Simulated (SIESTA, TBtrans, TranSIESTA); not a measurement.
# Green-function transport: 13 atomic layers of GaAs(001), As-terminated, between Al(100) leads (relaxed at zero bias, lead layers held), part 2 of 3

How does 13 atomic layers of GaAs(001), As-terminated, between Al(100) leads (relaxed at zero bias, lead layers held) carry current as the voltage rises? The current runs along the third cell vector; the first and last atoms are layers of the leads.

SIESTA 5.4.2, TranSIESTA 5.4.2 and TBtrans 5.4.2; PBE, numerical atomic orbitals (DZP), PseudoDojo norm-conserving files converted to PSML; Green functions with half-infinite leads (the session's first sound run).

So far. Step 2 (Relaxation with the leads held): The path lists 9 of the run's 10 geometries; the energy of the last one is missing from the table. From the first geometry to the last the energy changes by -1.06 eV. Step 3 (The electrode): SIESTA lists orbital radii in bohr. The longest on the lead's atoms, 7.97 bohr, is 4.22 Å, so two such orbitals overlap up to 8.43 Å; the nearest atoms of layers two apart are 10.30 Å apart.

## (4) Self-consistent junction, 0 V

This step: PBE, numerical atomic orbitals (DZP), PseudoDojo norm-conserving files converted to PSML; open system by non-equilibrium Green functions (TranSIESTA 5.4.2).

System of this step: 13 atomic layers of GaAs(001), As-terminated, between Al(100) leads as built, then relaxed. The cell holds 39 atoms: 26 Al, 7 As and 6 Ga. Cell: a = 4.040 Å, b = 4.040 Å, c = 44.466 Å, α = 90.0°, β = 90.0°, γ = 90.0°. Regions: left electrode layer, 8 atoms (8 Al); scattering region, 23 atoms (10 Al, 7 As and 6 Ga); right electrode layer, 8 atoms (8 Al). The structure's axis is c.

Now the junction itself. A periodic cycle gives a start, then the density is found from Green functions with open boundaries, summed on a complex contour that starts below the deepest valence shell.

Contents of DEV.fdf:

```
SystemLabel DEV
NumberOfAtoms 39
NumberOfSpecies 3
%block ChemicalSpeciesLabel
  1 13 Al
  2 33 As
  3 31 Ga
%endblock ChemicalSpeciesLabel
LatticeConstant 1.0 Ang
%block LatticeVectors
  4.040000 0.000000 0.000000
  0.000000 4.040000 0.000000
  0.000000 0.000000 44.466257
%endblock LatticeVectors
AtomicCoordinatesFormat Ang
%block AtomicCoordinatesAndAtomicSpecies
  0.000000 0.000000 1.010000 1
  2.020000 2.020000 1.010000 1
  2.020000 0.000000 3.030000 1
  0.000000 2.020000 3.030000 1
  0.000000 0.000000 5.050000 1
  2.020000 2.020000 5.050000 1
  2.020000 0.000000 7.070000 1
  0.000000 2.020000 7.070000 1
  -0.000000 -0.000000 8.938515 1
  2.020000 2.020000 9.010549 1
  2.020000 0.000000 10.807783 1
  0.000000 2.020000 10.975678 1
  -0.000000 -0.000000 12.644600 2
  2.020000 -0.000000 14.195878 3
  2.020000 2.020000 15.610583 2
  0.000000 2.020000 17.023805 3
  -0.000000 -0.000000 18.419844 2
  2.020000 0.000000 19.824467 3
  2.020000 2.020000 21.232034 2
  -0.000000 2.020000 22.635031 3
  -0.000000 0.000000 24.031983 2
  2.020000 0.000000 25.432941 3
  2.020000 2.020000 26.849425 2
  0.000000 2.020000 28.262971 3
  -0.000000 -0.000000 29.815402 2
  2.020000 0.000000 31.489554 1
  0.000000 2.020000 31.662479 1
  -0.000000 -0.000000 33.555769 1
  2.020000 2.020000 33.472514 1
  2.020000 0.000000 35.479304 1
  0.000000 2.020000 35.464987 1
  0.000000 0.000000 37.396257 1
  2.020000 2.020000 37.396257 1
  2.020000 0.000000 39.416257 1
  0.000000 2.020000 39.416257 1
  0.000000 0.000000 41.436257 1
  2.020000 2.020000 41.436257 1
  2.020000 0.000000 43.456257 1
  0.000000 2.020000 43.456257 1
%endblock AtomicCoordinatesAndAtomicSpecies
XC.Functional GGA
XC.Authors PBE
PAO.BasisSize DZP
PAO.EnergyShift 0.01 Ry
PAO.SplitNorm 0.15
Mesh.Cutoff 250 Ry
ElectronicTemperature 300 K
Spin non-polarized
MaxSCFIterations 200
SCF.MustConverge true
SCF.DM.Tolerance 0.002
SCF.H.Tolerance 0.03 eV
TS.SCF.DM.Tolerance 0.0001
TS.SCF.H.Tolerance 2.205e-04 Ry
SCF.Mixer.Method Pulay
SCF.Mixer.Weight 0.05
SCF.Mixer.History 10
WriteMullikenPop 1
%block kgrid.MonkhorstPack
  6 0 0 0.0
  0 6 0 0.0
  0 0 2 0.0
%endblock kgrid.MonkhorstPack
%block TS.Elecs
  Left
  Right
%endblock TS.Elecs
%block TS.Elec.Left
  HS ELEC.TSHS
  DM-init bulk
  chemical-potential Left
  semi-inf-direction -A3
  electrode-position 1
  bulk true
  Eta 0.0001 eV
  Out-of-core true
  tbt.Out-of-core false
%endblock TS.Elec.Left
%block TS.Elec.Right
  HS ELEC.TSHS
  DM-init bulk
  chemical-potential Right
  semi-inf-direction +A3
  electrode-position end -1
  bulk true
  Eta 0.0001 eV
  Out-of-core true
  tbt.Out-of-core false
%endblock TS.Elec.Right
%block TS.ChemPots
  Left
  Right
%endblock TS.ChemPots
%block TS.ChemPot.Left
  mu V/2
  contour.eq
    begin
      C-Left
      T-Left
    end
%endblock TS.ChemPot.Left
%block TS.Contour.C-Left
  part circle
  from -60.0 eV + V/2 to -10 kT + V/2
  points 40
  method g-legendre
%endblock TS.Contour.C-Left
%block TS.Contour.T-Left
  part tail
  from prev to inf
  points 10
  method g-fermi
%endblock TS.Contour.T-Left
%block TS.ChemPot.Right
  mu -V/2
  contour.eq
    begin
      C-Right
      T-Right
    end
%endblock TS.ChemPot.Right
%block TS.Contour.C-Right
  part circle
  from -60.0 eV - V/2 to -10 kT - V/2
  points 40
  method g-legendre
%endblock TS.Contour.C-Right
%block TS.Contour.T-Right
  part tail
  from prev to inf
  points 10
  method g-fermi
%endblock TS.Contour.T-Right
TS.Elecs.Neglect.Principal true
TS.Contours.Eq.Pole 2.5 eV
%block TS.Contours.nEq
  neq
%endblock TS.Contours.nEq
%block TS.Contour.nEq.neq
  part line
  from -|V|/2 - 5 kT to |V|/2 + 5 kT
  delta 0.02 eV
  method mid-rule
%endblock TS.Contour.nEq.neq
Diag.ParallelOverK true
SaveElectrostaticPotential true
DM.UseSaveDM true
SolutionMethod transiesta
TS.Voltage 0 eV
TS.SCF.dQ.Converge false
TS.Contours.nEq.Eta 0.005 eV
```

Run with:

```bash
$ OMP_NUM_THREADS=1 mpirun -n 4 siesta DEV.fdf > main.scf0.out
```

Log:

```text
[set-up: chosen lines alone; mixer, timer, moment and ruler lines and repeats of a warning are left out throughout]
                           *  WELCOME TO SIESTA  *
reinit: Reading from file DEV.fdf
reinit: System Label: DEV
Semicore shell(s) with 10 electrons included in the valence for As
Semicore shell(s) with 10 electrons included in the valence for Ga
# WARNING: This information might be incomplete!
siesta: System type = bulk
initatomlists: Number of atoms, orbitals, and projectors:     39   572   702
redata: Spin configuration                          = none
redata: Mesh Cutoff                                 =   250.0000 Ry
redata: Max. number of SCF Iter                     =      200
Total number of electrons:   261.000000
siesta: k-grid: Number of k-points = 46
Electrode: Left has very few k-points in the semi-infinite direction, at least 20 is recommended.
ts: Voltage                                         =    0.0000 Volts
ts: Electronic temperature                          =  300.000000 K
ts: Solution method                                 =    BTD
ts:           >> Electrodes <<
ts: >> Left
ts:   Semi-infinite direction for electrode         = negative wrt. E3
ts:   Chemical shift                                =    0.000000 eV
ts:   Electronic temperature                        =  300.000000 K
ts:   Bulk H, S in electrode region                 =    T
ts: >> Right
ts:   Semi-infinite direction for electrode         = positive wrt. E3
ts:   Chemical shift                                =    0.000000 eV
ts:   Electronic temperature                        =  300.000000 K
ts:   Bulk H, S in electrode region                 =    T
ts:            >> Residual contour <<
ts:    Number of poles                              =   16
ts:          >> Equilibrium contour <<
 Left principal cell is perfect!
 Right principal cell is perfect!
Attempting to read DM, EDM from TSDE file... Failed...
Attempting to read DM from file... Failed...
transiesta: Initialization run using siesta
InitMesh: MESH = 40 x 40 x 432 = 691200
InitMesh: Mesh cutoff (required, used) =   250.000   260.861 Ry
[...]
iscf     Eharris(eV)        E_KS(eV)     FreeEng(eV)     dDmax    Ef(eV) dHmax(eV)
   scf:    1   -34011.645798   -34239.516445   -34239.538362  1.738911 -4.400551113.149731
   scf:    2   -26937.220194   -32107.019864   -32107.062477  0.823631 -6.590658652.728773
   scf:    3   -34121.743134   -34309.347873   -34309.370934  0.831984 -4.543332 33.086187
   scf:    4   -34309.016531   -34311.544703   -34311.571252  0.060362 -4.590295 24.300037
   scf:    5   -34313.319640   -34313.848635   -34313.876052  0.025684 -4.605115 16.678130
   scf:    6   -34314.909359   -34314.462115   -34314.489927  0.008254 -4.661058 12.868987
   scf:    7   -34315.487236   -34315.164450   -34315.192532  0.019323 -4.707383  4.496070
   scf:    8   -34315.343456   -34315.262913   -34315.290953  0.006271 -4.717900  2.732766
   scf:    9   -34315.657634   -34315.494774   -34315.522976  0.033711 -4.751958  1.741070
   scf:   10   -34312.230971   -34314.476490   -34314.502453  0.032014 -4.867441 12.719041
   scf:   11   -34315.042752   -34315.540179   -34315.568564  0.034977 -4.820616  3.475498
   scf:   12   -34315.497754   -34315.523355   -34315.551964  0.009553 -4.831982  3.893834
[... 44 further cycles ...]
ts-scf:   38   -34833.297631   -34833.287869   -34833.287869  0.000430 -4.885689  0.149650
ts-q:         D        E1        C1        E2        C2         dQ
ts-q:   211.224    21.608     2.002    21.608     2.145 -0.220E-01
ts-scf:   39   -34833.173946   -34833.232935   -34833.232935  0.001049 -4.885689  0.031186
ts-q:   211.224    21.608     2.000    21.608     2.145 -0.239E-01
ts-scf:   40   -34833.173002   -34833.203706   -34833.203706  0.001187 -4.885689  0.041602
ts-q:   211.225    21.608     2.000    21.608     2.146 -0.220E-01
ts-scf:   41   -34833.244768   -34833.223537   -34833.223537  0.000908 -4.885689  0.034666
ts-q:   211.224    21.608     1.999    21.608     2.146 -0.232E-01
ts-scf:   42   -34833.184246   -34833.204344   -34833.204344  0.000577 -4.885689  0.021934
ts-q:   211.225    21.608     1.999    21.608     2.146 -0.215E-01
ts-scf:   43   -34833.235641   -34833.219385   -34833.219385  0.000566 -4.885689  0.013273
ts-q:   211.225    21.608     1.999    21.608     2.146 -0.223E-01
ts-scf:   44   -34833.196049   -34833.208018   -34833.208018  0.000216 -4.885689  0.009279
ts-q:   211.226    21.608     1.999    21.608     2.146 -0.219E-01
ts-scf:   45   -34833.216306   -34833.212009   -34833.212009  0.000158 -4.885689  0.005295
ts-q:   211.226    21.608     1.999    21.608     2.146 -0.220E-01
ts-scf:   46   -34833.209593   -34833.210826   -34833.210826  0.000094 -4.885689  0.005960
ts-q:   211.226    21.608     1.999    21.608     2.146 -0.219E-01
ts-scf:   47   -34833.211150   -34833.210944   -34833.210944  0.000197 -4.885689  0.003290
ts-q:   211.226    21.608     1.999    21.608     2.146 -0.219E-01
ts-scf:   48   -34833.209667   -34833.210323   -34833.210323  0.000012 -4.885689  0.003223
ts-q:   211.226    21.608     1.998    21.608     2.146 -0.220E-01
ts-scf:   49   -34833.209608   -34833.209979   -34833.209979  0.000037 -4.885689  0.001275
SCF Convergence by DM+H criterion
max |DM_out - DM_in|         :     0.0000366284
max |H_out - H_in|      (eV) :     0.0012754172
     Q(TS) - Q(dev)          :    -0.0219557207
SCF cycle converged after 49 iterations
[...]
siesta: E_KS(eV) =           -34317.8365
[...]
Max    0.804519    constrained
[...]
Max    0.804519    constrained
[...]
transiesta: Charge distribution, target =    261.00000
Total charge                  [Q]  :    260.97804
Device                        [D]  :    211.22630
Left                          [E1] :    21.60762
Left                 / device [C1] :     1.99845
Right                         [E2] :    21.60762
Right                / device [C2] :     2.14567
Other                         [O]  :      2.39238
Excess charge                [dQ]  : -2.19557E-02
[...]
siesta: Final energy (eV):
siesta:  Band Struct. =   -5363.225730
siesta:       Kinetic =   25396.921932
siesta:       Hartree =  124040.654155
siesta:         Edftu =       0.000000
siesta:       Eso     =       0.000000
siesta:    Ext. field =       0.000000
siesta:         Exch. =   -8197.226262
siesta:         Corr. =    -523.405913
siesta:     Bulk bias =       0.000000
siesta:   Exch.-corr. =   -8720.632175
siesta:  Ion-electron = -272803.016560
siesta:       Ion-ion =   97768.236131
siesta:       Ekinion =       0.000000
siesta: D3 dispersion =       0.000000
siesta:         Total =  -34317.836516
ts:         E-dN  =       0.000000
ts:     Band Stru =   -4939.555685
ts:       Kinetic =   25041.940887
ts:      Ion-elec = -272963.408979
ts:         Total =  -34833.209979
siesta:         Fermi =      -4.885689
[...]
WARNING: BASIS_ENTHALPY and BASIS_HARRIS_ENTHALPY files are deprecated. They will be removed in future releases.
[...]
Job completed
Job completed
```

It took 15 min on 4 MPI ranks of Arm Neoverse V1, shared host; peak memory 1.9 GiB.

Numbers from this step:

```yaml
orbitals: 572
excess_charge_of_the_open_region: -0.022 e
```

The open region is not held to a fixed charge; it ends 0.022 electron under neutrality, which is small. The largest force on an atom between the electrode layers and over 3 Å from them is 0.39 eV/Å.

## (5) Transmission at zero bias

This step: PBE, numerical atomic orbitals (DZP), PseudoDojo norm-conserving files converted to PSML; open system by non-equilibrium Green functions (TBtrans 5.4.2).

With the Hamiltonian fixed, the transmission follows on an energy grid along the real axis; no further self-consistency is needed.

Contents of TBT.fdf:

```
TS.Voltage 0 eV
%block TBT.k
  12 0 0 0.0
  0 12 0 0.0
  0 0 1 0.0
%endblock TBT.k
%block TBT.Contour.line
  from -1.02 eV to 1.02 eV
  delta 0.04 eV
  method mid-rule
%endblock TBT.Contour.line
TBT.T.Bulk true
TBT.DOS.Gf true
TBT.T.Eig 0
TBT.Elecs.Eta 0.0001 eV
%include DEV.fdf
```

Run with:

```bash
$ OMP_NUM_THREADS=1 mpirun -n 4 tbtrans TBT.fdf > main.tbt0.out
```

Log:

```text
[set-up: chosen lines alone; mixer, timer, moment and ruler lines and repeats of a warning are left out throughout]
                           *  WELCOME TO TBtrans  *
reinit: Reading from file TBT.fdf
reinit: System Label: DEV
tbt: Number of transport k-points = 74
tbt: Electronic temperature (reference)             =  300.0000 K
tbt: No applied bias
tbt:           >> Electrodes <<
tbt: >> Left
tbt:   Chemical shift                               =    0.000000 eV
tbt:   Electronic temperature                       =  300.000000 K
tbt:   Electrode self-energy imaginary Eta          =  0.1000E-03 eV
tbt: >> Right
tbt:   Chemical shift                               =    0.000000 eV
tbt:   Electronic temperature                       =  300.000000 K
tbt:   Electrode self-energy imaginary Eta          =  0.1000E-03 eV
ts:              >> TBtrans contour <<
 Left principal cell is perfect!
 Right principal cell is perfect!
Region (23): [A]-device
  [ 9 -- 31 ]
  [ 1 -- 8 ]
  [ 9 -- 14 ]
  [ 32 -- 39 ]
  [ 25 -- 31 ]
Region (4): [TRI] device region
tbt: [memory] sum of electrode and sparse: 26.232 MB
tbt: Estimated file size of DEV.TBT.nc: 8.287 MB
[...]
Currents (ensure entire Fermi function window):
Left -> Right, V [V] / I [A]:  0.00000     V /  0.00000     A
Left -> Right, V [V] / P [W]:  0.00000     V /  0.00000     W
```

Wall time 2.4 min (4 MPI ranks); peak memory 0.28 GiB.

This step gave:

* transmission at the Fermi level: 0.02070
* open channels of the lead: 3.173
* conductance: 0.02216 G₀
* conductance per area: 1.05e13 S/m²

One spin. The transmission by energy, zero at the Fermi level:

energy (eV), transmission and a bar:
```
   -1.000      0.086 ###################
   -0.960      0.057 ############
   -0.880      0.030 #####
   -0.840      0.026 ####
   -0.800      0.020 ###
   -0.720      0.017 ##
   -0.680      0.016 ##
   -0.640      0.016 ##
   -0.560      0.010 
   -0.520      0.010 
   -0.440      0.012 
   -0.400      0.016 ##
   -0.360      0.020 ###
   -0.280      0.018 ##
   -0.240      0.020 ###
   -0.200      0.027 ####
   -0.160      0.033 ######
   -0.120      0.026 ####
   -0.080      0.022 ###
   -0.040      0.020 ###
    0.000      0.021 ###
    0.040      0.023 ###
    0.080      0.030 #####
    0.120      0.029 #####
    0.200      0.025 ####
    0.240      0.026 ####
    0.280      0.025 ####
    0.360      0.030 #####
    0.400      0.029 #####
    0.440      0.037 #######
    0.520      0.031 #####
    0.560      0.033 ######
    0.640      0.047 #########
    0.680      0.059 ############
    0.720      0.075 ################
    0.800      0.088 ####################
    0.840      0.095 ######################
    0.880      0.096 ######################
    0.960      0.101 #######################
    1.000      0.129 ##############################
```

At the mean Fermi level; k in fractions of b1, b2. Transmission by k, the first 40 of 74 rows:

| k1 | k2 | weight | t |
| --- | --- | --- | --- |
| -0.4167 | 0 | 0.01389 | 0.08638 |
| -0.3333 | 0 | 0.01389 | 0.05514 |
| -0.25 | 0 | 0.01389 | 0.05838 |
| -0.1667 | 0 | 0.01389 | 0.04197 |
| -0.08333 | 0 | 0.01389 | 0.2528 |
| 0 | 0 | 0.006944 | 0.5936 |
| 0.5 | 0 | 0.006944 | 2.38e-8 |
| -0.4167 | 0.08333 | 0.01389 | 0.007867 |
| -0.3333 | 0.08333 | 0.01389 | 0.00802 |
| -0.25 | 0.08333 | 0.01389 | 6.79e-4 |
| -0.1667 | 0.08333 | 0.01389 | 0.002397 |
| -0.08333 | 0.08333 | 0.01389 | 0.01078 |
| 0 | 0.08333 | 0.01389 | 0.2685 |
| 0.08333 | 0.08333 | 0.01389 | 0.01078 |
| 0.1667 | 0.08333 | 0.01389 | 0.002397 |
| 0.25 | 0.08333 | 0.01389 | 6.79e-4 |
| 0.3333 | 0.08333 | 0.01389 | 0.00802 |
| 0.4167 | 0.08333 | 0.01389 | 0.007867 |
| 0.5 | 0.08333 | 0.01389 | 2.57e-4 |
| -0.4167 | 0.1667 | 0.01389 | 7.66e-5 |
| -0.3333 | 0.1667 | 0.01389 | 3.77e-4 |
| -0.25 | 0.1667 | 0.01389 | 8.25e-4 |
| -0.1667 | 0.1667 | 0.01389 | 0.001941 |
| -0.08333 | 0.1667 | 0.01389 | 0.002856 |
| 0 | 0.1667 | 0.01389 | 0.04901 |
| 0.08333 | 0.1667 | 0.01389 | 0.002856 |
| 0.1667 | 0.1667 | 0.01389 | 0.001941 |
| 0.25 | 0.1667 | 0.01389 | 8.25e-4 |
| 0.3333 | 0.1667 | 0.01389 | 3.77e-4 |
| 0.4167 | 0.1667 | 0.01389 | 7.66e-5 |
| 0.5 | 0.1667 | 0.01389 | 3.09e-5 |
| -0.4167 | 0.25 | 0.01389 | 9.23e-4 |
| -0.3333 | 0.25 | 0.01389 | 9.63e-4 |
| -0.25 | 0.25 | 0.01389 | 0.001647 |
| -0.1667 | 0.25 | 0.01389 | 7.98e-4 |
| -0.08333 | 0.25 | 0.01389 | 5.39e-4 |
| 0 | 0.25 | 0.01389 | 0.06867 |
| 0.08333 | 0.25 | 0.01389 | 5.39e-4 |
| 0.1667 | 0.25 | 0.01389 | 7.98e-4 |
| 0.25 | 0.25 | 0.01389 | 0.001647 |

Mulliken DOS an atom, one spin over height of the atomic layer and energy from the Fermi level.

Ten even steps from '_' (0.008 states/eV) to '@' (0.283 states/eV), each cell a mean:
```
##%%++++--::..........::--++++%%@@%%
**%%++++--::..........::::++++%%%%##
**%%++++::::..........::::++++%%@@%%
**##++++::............::::++++##**++
++##====::..__________..::====##**++
++##====....__________....====##**++
##@@@@@@==....______....--####%%##++
**##====::..____________::====##**++
**##++++::..__________..::++++##****
**##====..______________::====####**
****==--..______________..====######
++**----..______________..----******
++**----..______________..----******
++**==--..______________..--==****++
++**==--..______________..--==****++
++**==::..______________..--==****++
++**--::..______________..::--++**++
++++--::..______________..::--**##**
++++--::..______________..::--++**++
++++==::..______________..::==++**++
++++==::..______________..::==++**++
++++==::::..............::::==++**++
```
Columns: height of the atomic layer (Å) from 8.97 to 35.5 (not evenly spaced); rows upwards: energy from the Fermi level (eV) from -1 to 1.

One spin. Open channels of the lead against energy, zero at the Fermi level:

| energy (eV) | open channels of the lead |
| --- | --- |
| -1.000 | 3.09 |
| -0.920 | 3.14 |
| -0.800 | 3.09 |
| -0.720 | 3.03 |
| -0.600 | 3.06 |
| -0.520 | 3.01 |
| -0.440 | 3.01 |
| -0.320 | 3.14 |
| -0.240 | 3.20 |
| -0.160 | 3.26 |
| -0.040 | 3.31 |
| 0.000 | 3.17 |
| 0.040 | 3.23 |
| 0.160 | 3.13 |
| 0.240 | 3.13 |
| 0.320 | 3.35 |
| 0.440 | 3.30 |
| 0.520 | 3.55 |
| 0.600 | 3.66 |
| 0.720 | 3.66 |
| 0.800 | 3.60 |
| 0.920 | 3.58 |
| 1.000 | 3.66 |

One spin; device region. Density of states, device against energy, zero at the Fermi level; read off at these points:

| energy (eV) | density of states, device (states/eV) |
| --- | --- |
| -1.000 | 2.57 |
| -0.960 | 2.50 |
| -0.880 | 2.33 |
| -0.840 | 2.39 |
| -0.800 | 2.25 |
| -0.720 | 2.20 |
| -0.680 | 2.25 |
| -0.640 | 2.35 |
| -0.560 | 2.30 |
| -0.520 | 2.23 |
| -0.440 | 2.42 |
| -0.400 | 2.48 |
| -0.360 | 2.36 |
| -0.280 | 2.40 |
| -0.240 | 2.47 |
| -0.200 | 2.42 |
| -0.120 | 2.47 |
| -0.080 | 2.48 |
| -0.040 | 2.42 |
| 0.000 | 2.43 |
| 0.040 | 2.57 |
| 0.080 | 3.30 |
| 0.120 | 2.66 |
| 0.200 | 3.40 |
| 0.240 | 2.60 |
| 0.280 | 2.53 |
| 0.360 | 2.89 |
| 0.400 | 2.83 |
| 0.440 | 4.71 |
| 0.520 | 2.76 |
| 0.560 | 2.73 |
| 0.640 | 2.83 |
| 0.680 | 2.94 |
| 0.720 | 3.23 |
| 0.760 | 3.90 |
| 0.800 | 3.14 |
| 0.840 | 3.23 |
| 0.880 | 3.60 |
| 0.960 | 3.72 |
| 1.000 | 3.92 |

The conductance is 0.0222 G0. By hand: With G0 = 2e²/h = 77.48 µS, G = 0.0222 × 77.48 µS = 1.72 µS, a resistance of 582 kΩ a cell. Per area that is a resistance of 0.0951 Ω µm². The largest transmission lies at normal incidence, 0.59.

[end of part 2 of 3]

[Logs are printed without paths, hosts, clocks, repeated set-up lines and the standing remarks that a program may print on its own settings, such as how far it seeks lower states.]

[Hosts, paths, dates, database ids (printed as entryN), source tags and the programs' standing remarks are cut or masked in the printed files.]

[The hand estimate by Mott's formula is printed only where it lies within 25 % of the full integral.]
